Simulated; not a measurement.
# Random alloy of the zinc-blende GaP-GaAs line, x = 0.875 (64 atoms): relaxation and levels of theory

Which bonds does the relaxation leave, and how do the Kohn-Sham gap, forces and pressure change with k-mesh and functional?

Calculated with an electronic-structure code: Kohn-Sham DFT, PBE, PAW (set soft_2), plane waves; cutoff 420 eV, Γ point, fermi-dirac smearing of 0.025 eV.

**The cell**

The cell holds 64 atoms: 32 Ga, 28 As and 4 P. Cell: a = 11.440 Å, b = 11.440 Å, c = 11.440 Å, α = 90.0°, β = 90.0°, γ = 90.0°. It derives from GaP (zinc-blende GaP-GaAs) and GaAs, repeated 2×2×2. Zinc-blende GaP-GaAs: 64 atoms, 28 of 32 P sites given to As at random, cell and internal coordinates interpolated linearly between the end members (Vegard's rule); not relaxed, displaced by a Gaussian of 0.02 Å. Lattice constants are starting values near those of PBE.

Cell and atoms were relaxed with PBE. The walk converged after 4 steps by the program's count, with a largest force component of 0.00230 eV/Å; it began at an r.m.s. force component of 0.27 eV/Å. The edges went from 11.440, 11.440, 11.440 to 11.434, 11.435, 11.435 Å, and the volume from 23.394 to 23.361 Å³ an atom (-0.1 %).

The input of the reference single point:

```yaml
crystal:
  lattice:
    - [11.4344, -5.0e-05, 0.00046]
    - [-5.0e-05, 11.43482, 0.00016]
    - [0.00046, 0.00016, 11.43474]
  atoms:
    - { symbol: Ga, position: [0.9938, 0.99991, 0.00077] }
    - { symbol: As, position: [0.1241, 0.12357, 0.12526] }
    - { symbol: Ga, position: [2.0e-05, 0.24948, 0.25003] }
    - { symbol: As, position: [0.12593, 0.37347, 0.37515] }
    [... 58 atom lines left out ...]
    - { symbol: Ga, position: [0.74954, 0.75131, 0.50013] }
    - { symbol: As, position: [0.87488, 0.87604, 0.62629] }
kpoints:
  mp_grid: { grid: [1, 1, 1] }
hamiltonian:
  xc: pbe
scf:
  occupations: { method: fermi_dirac, width: 0.025 }
output:
  forces: true
  stress: true
  populations: true
  dos:
    method: { smearing: { sigma: 0.08 } }
    de: 0.05
    projected: { site_lists: { As: [As], Ga: [Ga], P: [P] } }
  eigenvalues: true
  write_density: true
  write_potential: true
  volumetric_format: npy
```

**Bonds after relaxation**

Bonds by pair of elements; cutoffs follow the first minimum of g(r), held within bounds set by covalent radii, and pairs that aren't listed don't count as bonded:

| pair A-B | cutoff (Å) | bonds | mean length (Å) | spread (Å) | shortest (Å) | B about A | A about B |
| --- | --- | --- | --- | --- | --- | --- | --- |
| Ga-As | 2.88 | 112 | 2.48 | 0.006 | 2.47 | 3.5 | 4 |
| Ga-P | 2.83 | 16 | 2.42 | 0.007 | 2.41 | 0.5 | 4 |

How many atoms have how many bonded neighbours:

| element | mean | 4 |
| --- | --- | --- |
| As | 4 | 28 |
| Ga | 4 | 32 |
| P | 4 | 4 |

**Levels of theory**

Single points at the relaxed geometry:

```
functional  k-mesh  Kohn-Sham gap (eV)  pressure (GPa)  r.m.s. force component (eV/Å)  SCF cycles     time
       PBE   1×1×1               0.288            0.00                          0.001           9     41 s
       PBE   2×2×2               0.303           -0.14                          0.008           8  5.4 min
     HSE06   1×1×1               1.220           -2.08                          0.010          27   10 min
    r2SCAN   1×1×1               0.771           -2.65                          0.012           9     63 s
    PBEsol   1×1×1               0.214           -2.81                          0.006           8     40 s
```

The gap is that between the highest filled and lowest empty Kohn-Sham level on the run's k-points. Cutoffs: 420 eV for PBE, HSE06 and PBEsol; 500 eV for r2SCAN. Times come from shared hosts and are rough.

**Findings**

The Kohn-Sham gap is 0.29 eV with PBE on the 1×1×1 mesh and 0.30 eV on 2×2×2. On the 1×1×1 mesh HSE06 changes the gap by +0.93 eV against PBE. Carrying that shift over to the 2×2×2 mesh gives 0.30 + 0.93 = 1.23 eV, an estimate that takes the shift to be alike at all k-points. On the reference's mesh the gap changes with r2SCAN by +0.48 eV and PBEsol by -0.07 eV. Against the reference the pressure changes with HSE06 by -2.1 GPa, r2SCAN by -2.7 GPa and PBEsol by -2.8 GPa; a negative change means a smaller volume than PBE would take. The denser mesh moves the energy by -91.9 meV/atom and the pressure by -0.14 GPa, so the reference mesh, on which the relaxation ran, isn't converged.

Limits: All single points share the geometry relaxed with PBE. One random arrangement of the atoms on their sites. In some runs the program notes that it cut back its work space to fit the memory limit, the gap was narrow in the semilocal warm-up, the exchange threshold is loose for the stress and the SCF threshold is loose for the stress. Spin–orbit coupling is left out; it splits the top valence bands of compounds with Ge, As, Se, Sb or Te and narrows their gaps.

Measured cost of this study's runs, whether or not they are used above (Ga8As7P, 64 atoms), all on 4 threads of Intel Xeon at 2.70GHz, shared host:

| run | level | k-mesh | cutoff | wall time |
| --- | --- | --- | --- | --- |
| SCF | PBE | 1×1×1 | 420 eV | 23 s |
| cell relaxation | PBE | 1×1×1 | 420 eV | 1.9 min |
| SCF and DOS | PBE | 1×1×1 | 420 eV | 41 s |
| SCF and DOS | PBE | 2×2×2 | 420 eV | 5.4 min |
| SCF and DOS | HSE06 | 1×1×1 | 420 eV | 10 min |
| SCF and DOS | r2SCAN | 1×1×1 | 500 eV | 63 s |
| SCF and DOS | PBEsol | 1×1×1 | 420 eV | 40 s |

[Logs are printed without paths, hosts, clocks, repeated set-up lines and the standing remarks that a program may print on its own settings, such as how far it seeks lower states.]

[Hosts, paths, dates, database ids (printed as entryN), source tags and the programs' standing remarks are cut or masked in the printed files.]
